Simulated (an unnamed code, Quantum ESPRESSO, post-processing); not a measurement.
# Thickness dependence of 1T-CdCl2, part 5 of 7

Wanted: polarisability and band edges of 1T-CdCl2, layer by layer.

Quantum ESPRESSO 7.5; plane-wave DFT, LDA, GBRV ultrasoft pseudopotentials; geometry by the unnamed code with PAW datasets.

So far. Step 7 (Bands along a path, 1 layer: no field): Along this path the valence top lies at Γ and the conduction bottom at Γ. The valence levels at Γ and M lie only 0.04 eV apart, so strain, functional or spin-orbit coupling can change their order. Step 13 (Potential by pp.x, 2 layers): The slope in the vacuum is 0.100 eV/Å for an applied 0.10 V/Å, as it should be.

### Step 14. Bands along a path, 2 layers: no field

n2.f0.bands.in reads:

```
&control
  prefix = 'n2.f0.bands'
  outdir = './out'
  pseudo_dir = './pseudo'
  calculation = 'bands'
  tefield = .true.
  dipfield = .true.
/
&system
  ibrav = 0
  nat = 6
  ntyp = 2
  ecutwfc = 40
  ecutrho = 200
  occupations = 'smearing'
  smearing = 'fd'
  degauss = 0.004
  edir = 3
  emaxpos = 0.97
  eopreg = 0.04
  eamp = 0.0
  nbnd = 30
/
&electrons
  conv_thr = 1e-07
  mixing_beta = 0.4
  electron_maxstep = 120
  mixing_mode = 'local-TF'
/
ATOMIC_SPECIES
  Cl  35.4500  cl_lda_v1.4.uspp.F.UPF
  Cd  112.4140  cd_lda_v1.uspp.F.UPF
CELL_PARAMETERS angstrom
  3.85046911602034 -0.00000000000000 -0.00000000000000
  -1.92523455801017 3.33460407096103 -0.00000000000000
  -0.00000000000000 -0.00000000000000 23.87770876400000
ATOMIC_POSITIONS crystal
  Cl  0.666666666667 0.333333333333 0.315946177873
  Cd  -0.000000000000 -0.000000000000 0.376859891891
  Cl  0.333333333333 0.666666666667 0.437439589574
  Cl  0.666666666667 0.333333333333 0.562560410865
  Cd  0.000000000000 0.000000000000 0.623140107225
  Cl  0.333333333333 0.666666666667 0.684053822572
K_POINTS crystal_b
4
  0.0000000000 0.0000000000 0.0000000000 12
  0.5000000000 0.0000000000 0.0000000000 12
  0.3333333333 0.3333333333 0.0000000000 12
  0.0000000000 0.0000000000 0.0000000000 1
```

On the command line:

```console
$ cp -r out/n2.f0.save out/n2.f0.bands.save
$ cp out/n2.f0.xml out/n2.f0.bands.xml
$ OMP_NUM_THREADS=1 mpirun -n 4 pw.x -nk 4 -in n2.f0.bands.in > n2.f0.bands.out
```

The program printed:

```text
[banner, memory and clock lines left out]
Program PWSCF v.7.5 starts

          URL

     Presently no symmetry can be used with electric field

     Atomic positions and unit cell read from directory:
     ./out/n2.f0.bands.save/

     G-vector sticks info

     bravais-lattice index     =            0
     lattice parameter (alat)  =       7.2763  a.u.
     unit-cell volume          =    2068.9366 (a.u.)^3
     number of atoms/cell      =            6
     number of atomic types    =            2
     number of electrons       =        52.00
     number of Kohn-Sham states=           30
     kinetic-energy cutoff     =      40.0000  Ry
     charge density cutoff     =     200.0000  Ry
     Exchange-correlation= SLA  PZ   NOGX NOGC
                           (   1   1   0   0   0   0   0)

     celldm(1)=   7.276332  celldm(2)=   0.000000  celldm(3)=   0.000000
     celldm(4)=   0.000000  celldm(5)=   0.000000  celldm(6)=   0.000000

     crystal axes: (cart. coord. in units of alat)
               a(1) = (   1.000000  -0.000000  -0.000000 )
               a(2) = (  -0.500000   0.866025  -0.000000 )
               a(3) = (  -0.000000  -0.000000   6.201247 )

     reciprocal axes: (cart. coord. in units 2 pi/alat)
               b(1) = (  1.000000  0.577350  0.000000 )
               b(2) = (  0.000000  1.154701  0.000000 )
               b(3) = (  0.000000  0.000000  0.161258 )

     PseudoPot. # 1 for Cl read from file:
     ./pseudo/cl_lda_v1.4.uspp.F.UPF
     Pseudo is Ultrasoft + core correction, Zval =  7.0
     Generated by new atomic code, or converted to UPF format
     Using radial grid of  909 points,  6 beta functions with:
                l(1) =   0
                l(2) =   0
                l(3) =   1
                l(4) =   1
                l(5) =   2
                l(6) =   2
     Q(r) pseudized with  8 coefficients,  rinner =    1.300   1.300   1.300
                                                       1.300   1.300

     PseudoPot. # 2 for Cd read from file:
     ./pseudo/cd_lda_v1.uspp.F.UPF
     Pseudo is Ultrasoft + core correction, Zval = 12.0
     Generated by new atomic code, or converted to UPF format
     Using radial grid of  889 points,  6 beta functions with:
                l(1) =   0
                l(2) =   0
                l(3) =   1
                l(4) =   1
                l(5) =   2
                l(6) =   2
     Q(r) pseudized with  6 coefficients,  rinner =    1.000   1.000   1.000
                                                       1.000   1.000

     atomic species   valence    mass     pseudopotential
     Cl                7.00    35.45000     Cl( 1.00)
     Cd               12.00   112.41400     Cd( 1.00)

     No symmetry found

   Cartesian axes

     site n.     atom                  positions (alat units)
         1        Cl     tau(   1) = (   0.5000000   0.2886751   1.9592602  )
         2        Cd     tau(   2) = (   0.0000000   0.0000000   2.3370011  )
         3        Cl     tau(   3) = (  -0.0000000   0.5773503   2.7126708  )
         4        Cl     tau(   4) = (   0.5000000   0.2886751   3.4885759  )
         5        Cd     tau(   5) = (   0.0000000   0.0000000   3.8642455  )
         6        Cl     tau(   6) = (  -0.0000000   0.5773503   4.2419865  )

     number of k points=    37  Fermi-Dirac smearing, width (Ry)=  0.0040
                       cart. coord. in units 2pi/alat
        k(    1) = (   0.0000000   0.0000000   0.0000000), wk =   0.0540541
        k(    2) = (   0.0416667   0.0240563   0.0000000), wk =   0.0540541
        k(    3) = (   0.0833333   0.0481125   0.0000000), wk =   0.0540541
        k(    4) = (   0.1250000   0.0721688   0.0000000), wk =   0.0540541
        k(    5) = (   0.1666667   0.0962250   0.0000000), wk =   0.0540541
        k(    6) = (   0.2083333   0.1202813   0.0000000), wk =   0.0540541
        k(    7) = (   0.2500000   0.1443376   0.0000000), wk =   0.0540541
        k(    8) = (   0.2916667   0.1683938   0.0000000), wk =   0.0540541
        k(    9) = (   0.3333333   0.1924501   0.0000000), wk =   0.0540541
        k(   10) = (   0.3750000   0.2165064   0.0000000), wk =   0.0540541
        k(   11) = (   0.4166667   0.2405626   0.0000000), wk =   0.0540541
        k(   12) = (   0.4583333   0.2646189   0.0000000), wk =   0.0540541
        k(   13) = (   0.5000000   0.2886751   0.0000000), wk =   0.0540541
        k(   14) = (   0.4861111   0.3127314   0.0000000), wk =   0.0540541
        k(   15) = (   0.4722222   0.3367877   0.0000000), wk =   0.0540541
        k(   16) = (   0.4583333   0.3608439   0.0000000), wk =   0.0540541
        k(   17) = (   0.4444444   0.3849002   0.0000000), wk =   0.0540541
        k(   18) = (   0.4305556   0.4089564   0.0000000), wk =   0.0540541
        k(   19) = (   0.4166667   0.4330127   0.0000000), wk =   0.0540541
        k(   20) = (   0.4027778   0.4570690   0.0000000), wk =   0.0540541
        k(   21) = (   0.3888889   0.4811252   0.0000000), wk =   0.0540541
        k(   22) = (   0.3750000   0.5051815   0.0000000), wk =   0.0540541
        k(   23) = (   0.3611111   0.5292377   0.0000000), wk =   0.0540541
        k(   24) = (   0.3472222   0.5532940   0.0000000), wk =   0.0540541
        k(   25) = (   0.3333333   0.5773503   0.0000000), wk =   0.0540541
        k(   26) = (   0.3055556   0.5292377   0.0000000), wk =   0.0540541
        k(   27) = (   0.2777778   0.4811252   0.0000000), wk =   0.0540541
        k(   28) = (   0.2500000   0.4330127   0.0000000), wk =   0.0540541
        k(   29) = (   0.2222222   0.3849002   0.0000000), wk =   0.0540541
        k(   30) = (   0.1944444   0.3367877   0.0000000), wk =   0.0540541
        k(   31) = (   0.1666667   0.2886751   0.0000000), wk =   0.0540541
        k(   32) = (   0.1388889   0.2405626   0.0000000), wk =   0.0540541
        k(   33) = (   0.1111111   0.1924501   0.0000000), wk =   0.0540541
        k(   34) = (   0.0833333   0.1443376   0.0000000), wk =   0.0540541
        k(   35) = (   0.0555556   0.0962250   0.0000000), wk =   0.0540541
        k(   36) = (   0.0277778   0.0481125   0.0000000), wk =   0.0540541
        k(   37) = (   0.0000000   0.0000000   0.0000000), wk =   0.0540541

     Dense  grid:    99023 G-vectors     FFT dimensions: (  36,  36, 216)

     Smooth grid:    70771 G-vectors     FFT dimensions: (  30,  30, 192)

     Check: negative core charge=   -0.000001

     The potential is recalculated from file :
     ./out/n2.f0.bands.save/charge-density

     negative rho (up, down):  1.007E-01 0.000E+00

     Adding external electric field

     Computed dipole along edir(3) :
        Dipole               -0.0000 Ry au,         -0.0000 Debye
[...]
-3.0069  -2.8943   1.6283   1.7482   3.8359   3.9495

          k = 0.4722 0.3368 0.0000 (  8834 PWs)   bands (ev):

   -15.8674 -15.8167 -15.7965 -15.7922  -9.1677  -9.1655  -9.1309  -9.1210
    -8.8920  -8.8771  -8.7417  -8.7415  -8.6948  -8.6912  -6.1760  -6.1444
    -5.6027  -5.3866  -4.3881  -4.3712  -4.2636  -4.0180  -3.1140  -3.0343
    -3.0072  -2.9212   1.6676   1.7755   3.8936   4.0155

          k = 0.4583 0.3608 0.0000 (  8844 PWs)   bands (ev):

   -15.8637 -15.8141 -15.7943 -15.7911  -9.1593  -9.1584  -9.1197  -9.1104
    -8.8910  -8.8764  -8.7490  -8.7486  -8.7021  -8.6990  -6.1708  -6.1471
    -5.5748  -5.3583  -4.4330  -4.4273  -4.2645  -4.0405  -3.1410  -3.0567
    -3.0107  -2.9475   1.7295   1.8173   3.9862   4.1213

          k = 0.4444 0.3849 0.0000 (  8854 PWs)   bands (ev):

   -15.8588 -15.8109 -15.7914 -15.7893  -9.1485  -9.1478  -9.1047  -9.0962
    -8.8897  -8.8756  -8.7587  -8.7580  -8.7120  -8.7096  -6.1636  -6.1510
    -5.5365  -5.3196  -4.5036  -4.4881  -4.2625  -4.0793  -3.1679  -3.1114
    -3.0181  -2.9563   1.8090   1.8690   4.1086   4.2611

          k = 0.4306 0.4090 0.0000 (  8850 PWs)   bands (ev):

   -15.8528 -15.8075 -15.7878 -15.7867  -9.1361  -9.1335  -9.0867  -9.0791
    -8.8882  -8.8746  -8.7703  -8.7694  -8.7242  -8.7226  -6.1561  -6.1548
    -5.4884  -5.2710  -4.5920  -4.5484  -4.2630  -4.1371  -3.1901  -3.1849
    -3.0289  -2.9552   1.8996   1.9249   4.2542   4.4274

          k = 0.4167 0.4330 0.0000 (  8826 PWs)   bands (ev):

   -15.8462 -15.8046 -15.7838 -15.7834  -9.1213  -9.1167  -9.0667  -9.0603
    -8.8865  -8.8736  -8.7833  -8.7822  -8.7382  -8.7376  -6.1625  -6.1448
    -5.4316  -5.2136  -4.6853  -4.6093  -4.2715  -4.2135  -3.2604  -3.2059
    -3.0416  -2.9532   1.9794   1.9944   4.4157   4.6112

          k = 0.4028 0.4571 0.0000 (  8820 PWs)   bands (ev):

   -15.8391 -15.8023 -15.7794 -15.7794  -9.1045  -9.0980  -9.0460  -9.0412
    -8.8844  -8.8726  -8.7972  -8.7959  -8.7539  -8.7535  -6.1697  -6.1342
    -5.3672  -5.1485  -4.7775  -4.6670  -4.3052  -4.2936  -3.3254  -3.2170
    -3.0536  -2.9539   2.0278   2.0860   4.5846   4.8024

          k = 0.3889 0.4811 0.0000 (  8816 PWs)   bands (ev):

   -15.8319 -15.8010 -15.7752 -15.7751  -9.0863  -9.0781  -9.0265  -9.0237
    -8.8816  -8.8712  -8.8111  -8.8098  -8.7704  -8.7690  -6.1775  -6.1236
    -5.2971  -5.0771  -4.8630  -4.7181  -4.4066  -4.3332  -3.3707  -3.2282
    -3.0610  -2.9586   2.0669   2.1678   4.7523   4.9894

          k = 0.3750 0.5052 0.0000 (  8812 PWs)   bands (ev):

   -15.8247 -15.8005 -15.7712 -15.7711  -9.0675  -9.0579  -9.0107  -9.0106
    -8.8771  -8.8688  -8.8244  -8.8232  -8.7860  -8.7837  -6.1852  -6.1141
    -5.2238  -5.0019  -4.9373  -4.7600  -4.5107  -4.3898  -3.3919  -3.2450
    -3.0603  -2.9675   2.0953   2.2345   4.9096   5.1570

          k = 0.3611 0.5292 0.0000 (  8824 PWs)   bands (ev):

   -15.8179 -15.8011 -15.7680 -15.7680  -9.0488  -9.0388  -9.0044  -9.0015
    -8.8699  -8.8644  -8.8361  -8.8353  -8.7994  -8.7963  -6.1920  -6.1067
    -5.1519  -4.9964  -4.9266  -4.7909  -4.6087  -4.4563  -3.3900  -3.2698
    -3.0505  -2.9804   2.1132   2.2824   5.0466   5.2687

          k = 0.3472 0.5533 0.0000 (  8808 PWs)   bands (ev):

   -15.8117 -15.8030 -15.7660 -15.7659  -9.0316  -9.0222  -9.0064  -9.0006
    -8.8607  -8.8578  -8.8454  -8.8454  -8.8092  -8.8054  -6.1967  -6.1020
    -5.0909  -5.0373  -4.8602  -4.8106  -4.6868  -4.5177  -3.3698  -3.3014
    -3.0344  -2.9967   2.1222   2.3103   5.1531   5.2632

          k = 0.3333 0.5774 0.0000 (  8823 PWs)   bands (ev):

   -15.8065 -15.8065 -15.7653 -15.7653  -9.0178  -9.0178  -9.0074  -9.0074
    -8.8528  -8.8527  -8.8515  -8.8515  -8.8131  -8.8089  -6.1985  -6.1005
    -5.0586  -5.0586  -4.8239  -4.8239  -4.7190  -4.5458  -3.3371  -3.3371
    -3.0154  -3.0154   2.1247   2.3190   5.2191   5.2191

          k = 0.3056 0.5292 0.0000 (  8825 PWs)   bands (ev):

   -15.8209 -15.8023 -15.7675 -15.7671  -9.0495  -9.0391  -8.9996  -8.9962
    -8.8572  -8.8547  -8.8539  -8.8532  -8.7994  -8.7967  -6.1896  -6.1044
    -5.1018  -5.0485  -4.8697  -4.8252  -4.6225  -4.4462  -3.4101  -3.2585
    -3.0513  -2.9806   2.1196   2.2911   5.1491   5.2152

          k = 0.2778 0.4811 0.0000 (  8827 PWs)   bands (ev):

   -15.8490 -15.8158 -15.7726 -15.7664  -9.0859  -9.0755  -8.9998  -8.9984
    -8.8677  -8.8662  -8.8547  -8.8535  -8.7816  -8.7799  -6.1601  -6.1071
    -5.1594  -5.0269  -4.8718  -4.7846  -4.4467  -4.2694  -3.4677  -3.2112
    -3.0524  -2.9636   2.1138   2.2282   5.0949   5.0988

          k = 0.2500 0.4330 0.0000 (  8821 PWs)   bands (ev):

   -15.8934 -15.8501 -15.7792 -15.7617  -9.1172  -9.1082  -9.0111  -9.0056
    -8.8851  -8.8833  -8.8606  -8.8573  -8.7756  -8.7741  -6.1090  -6.0940
    -5.1492  -5.0149  -4.7465  -4.7238  -4.2603  -4.0860  -3.4906  -3.2228
    -3.0001  -2.9738   2.1127   2.1565   4.9431   5.0452

          k = 0.2222 0.3849 0.0000 (  8843 PWs)   bands (ev):

   -15.9528 -15.9008 -15.7870 -15.7569  -9.1411  -9.1340  -9.0285  -9.0185
    -8.9051  -8.9028  -8.8768  -8.8701  -8.7838  -8.7822  -6.0550  -6.0399
    -5.0563  -4.9372  -4.6523  -4.5762  -4.0818  -3.9127  -3.4670  -3.2417
    -3.0132  -2.9457   2.0890   2.1076   4.7869   4.9782

          k = 0.1944 0.3368 0.0000 (  8837 PWs)   bands (ev):

   -16.0238 -15.9636 -15.7959 -15.7535  -9.1598  -9.1544  -9.0562  -9.0407
    -8.9269  -8.9234  -8.8930  -8.8865  -8.8034  -8.8016  -5.9862  -5.9605
    -4.8895  -4.7807  -4.5639  -4.3989  -3.9195  -3.7564  -3.4007  -3.2383
    -3.0752  -2.9135   2.0242   2.0737   4.6546   4.8999

          k = 0.1667 0.2887 0.0000 (  8823 PWs)   bands (ev):

   -16.1010 -16.0336 -15.8057 -15.7517  -9.1771  -9.1733  -9.0962  -9.0770
    -8.9515  -8.9456  -8.9002  -8.8959  -8.8275  -8.8258  -5.8909  -5.8823
    -4.6770  -4.5557  -4.4307  -4.2337  -3.7785  -3.6193  -3.3205  -3.2039
    -3.1363  -2.9067   1.9485   1.9741   4.5971   4.7508

          k = 0.1389 0.2406 0.0000 (  8849 PWs)   bands (ev):

   -16.1789 -16.1053 -15.8160 -15.7514  -9.1962  -9.1936  -9.1428  -9.1241
    -8.9815  -8.9716  -8.8974  -8.8950  -8.8474  -8.8464  -5.8179  -5.7793
    -4.4578  -4.2827  -4.2218  -4.0849  -3.6651  -3.5000  -3.3008  -3.1461
    -3.1220  -2.9184   1.7818   1.8421   4.4414   4.5696

          k = 0.1111 0.1925 0.0000 (  8849 PWs)   bands (ev):

   -16.2517 -16.1730 -15.8260 -15.7521  -9.2176  -9.2160  -9.1881  -9.1731
    -9.0169  -9.0023  -8.8886  -8.8873  -8.8580  -8.8578  -5.7746  -5.6661
    -4.2368  -3.9933  -3.9690  -3.9417  -3.5945  -3.3963  -3.3090  -3.0886
    -3.0401  -2.9303   1.5057   1.6932   4.0716   4.1783

          k = 0.0833 0.1443 0.0000 (  8857 PWs)   bands (ev):

   -16.3141 -16.2316 -15.8350 -15.7535  -9.2396  -9.2387  -9.2263  -9.2166
    -9.0521  -9.0334  -8.8777  -8.8769  -8.8612  -8.8609  -5.7511  -5.5670
    -4.0135  -3.8043  -3.7638  -3.7210  -3.5670  -3.3041  -3.2267  -3.0624
    -2.9643  -2.9130   1.1888   1.5111   3.6882   3.7741

          k = 0.0556 0.0962 0.0000 (  8875 PWs)   bands (ev):

   -16.3618 -16.2767 -15.8420 -15.7549  -9.2592  -9.2585  -9.2544  -9.2499
    -9.0812  -9.0592  -8.8678  -8.8672  -8.8606  -8.8602  -5.7410  -5.4929
    -3.8564  -3.6607  -3.6377  -3.5353  -3.5230  -3.2390  -3.0625  -3.0318
    -2.9146  -2.8754   0.8899   1.3293   3.3493   3.4273

          k = 0.0278 0.0481 0.0000 (  8917 PWs)   bands (ev):

   -16.3918 -16.3050 -15.8466 -15.7559  -9.2728  -9.2721  -9.2713  -9.2707
    -9.0999  -9.0760  -8.8609  -8.8606  -8.8591  -8.8588  -5.7378  -5.4483
    -3.8243  -3.5374  -3.5092  -3.4737  -3.4472  -3.2424  -2.9483  -2.9199
    -2.8857  -2.8489   0.6725   1.1932   3.1130   3.1904

          k = 0.0000 0.0000 0.0000 (  8905 PWs)   bands (ev):

   -16.4020 -16.3147 -15.8481 -15.7563  -9.2776  -9.2776  -9.2769  -9.2769
    -9.1063  -9.0818  -8.8585  -8.8585  -8.8581  -8.8581  -5.7372  -5.4336
    -3.8250  -3.4793  -3.4793  -3.4256  -3.4256  -3.2612  -2.9010  -2.9010
    -2.8427  -2.8427   0.5922   1.1424   3.0276   3.1058

     XML data file, pseudopotentials, collected wavefunctions

[key lines of the parts left out:]
Dipole field         -0.0000 Ry au,
```

Read from the output:

| Property | Result |
| --- | --- |
| dipole along the normal | 0 e·Å |
| valence top, on the run's zero | -2.843 eV |
| conduction bottom, on the run's zero | 0.5922 eV |
| gap by band count | 3.435 eV |

Band numbers count within the set of bands kept for display. The electronic bands at the labelled points (eV, zero at the highest filled level of the SCF mesh; v1 is the highest filled band, c1 the lowest empty one):

```csv
point,v4,v3,v2,v1,c1,c2,c3,c4
Γ,-0.06,-0.06,0.00,0.00,3.43,3.99,5.87,5.95
halfway,-0.59,-0.18,-0.13,-0.03,4.55,4.71,6.80,7.03
M,-0.24,-0.19,-0.16,-0.04,4.46,4.58,6.66,6.77
halfway,-0.42,-0.36,-0.20,-0.11,4.82,4.84,7.26,7.45
K,-0.49,-0.49,-0.17,-0.17,4.97,5.16,8.06,8.06
halfway,-0.48,-0.36,-0.29,-0.06,4.79,4.82,7.44,7.59
Γ,-0.06,-0.06,0.00,0.00,3.43,3.99,5.87,5.95
```

Along this path the valence top lies at Γ and the conduction bottom at Γ. The valence levels at Γ and M lie only 0.04 eV apart, so strain, functional or spin-orbit coupling can change their order.

### Step 15. Polarisability from the dipole between 0 and 0.1 V/A, 2 layers

This step gave:

- polarisability a cell: 8.235 Å³
- sheet polarisability 4πα/A: 8.060 Å

The change of the potential energy, second field less first by z:

```csv
z (Å),"change of the potential energy, second field less first (eV)"
0.0,-0.395
0.5,-0.741
1.0,-0.691
1.5,-0.641
2.0,-0.591
2.5,-0.541
3.0,-0.491
3.5,-0.441
4.0,-0.391
4.5,-0.341
5.0,-0.291
5.5,-0.243
6.0,-0.197
6.5,-0.158
7.0,-0.134
7.5,-0.121
8.0,-0.113
8.5,-0.105
9.0,-0.0934
9.5,-0.0823
10.0,-0.0741
10.5,-0.0659
11.0,-0.0529
11.5,-0.0290
12.0,0.00421
12.5,0.0359
13.0,0.0566
13.5,0.0679
14.0,0.0756
14.5,0.0844
15.0,0.0960
15.5,0.106
16.0,0.114
16.5,0.123
17.0,0.138
17.5,0.166
18.0,0.207
18.5,0.254
19.0,0.303
19.5,0.353
20.0,0.403
20.5,0.453
21.0,0.503
21.5,0.553
22.0,0.603
22.5,0.653
23.0,0.703
23.5,0.192
```

[end of part 5 of 7]

[Logs are printed without paths, hosts, clocks, repeated set-up lines and the standing remarks that a program may print on its own settings, such as how far it seeks lower states.]

[Hosts, paths, dates, database ids (printed as entryN), source tags and the programs' standing remarks are cut or masked in the printed files.]

[Maps of the electrostatic potential energy from the unnamed code leave out the sawtooth potential of an applied field or a dipole correction, so their vacuum need not be flat; planar profiles and work functions include it.]
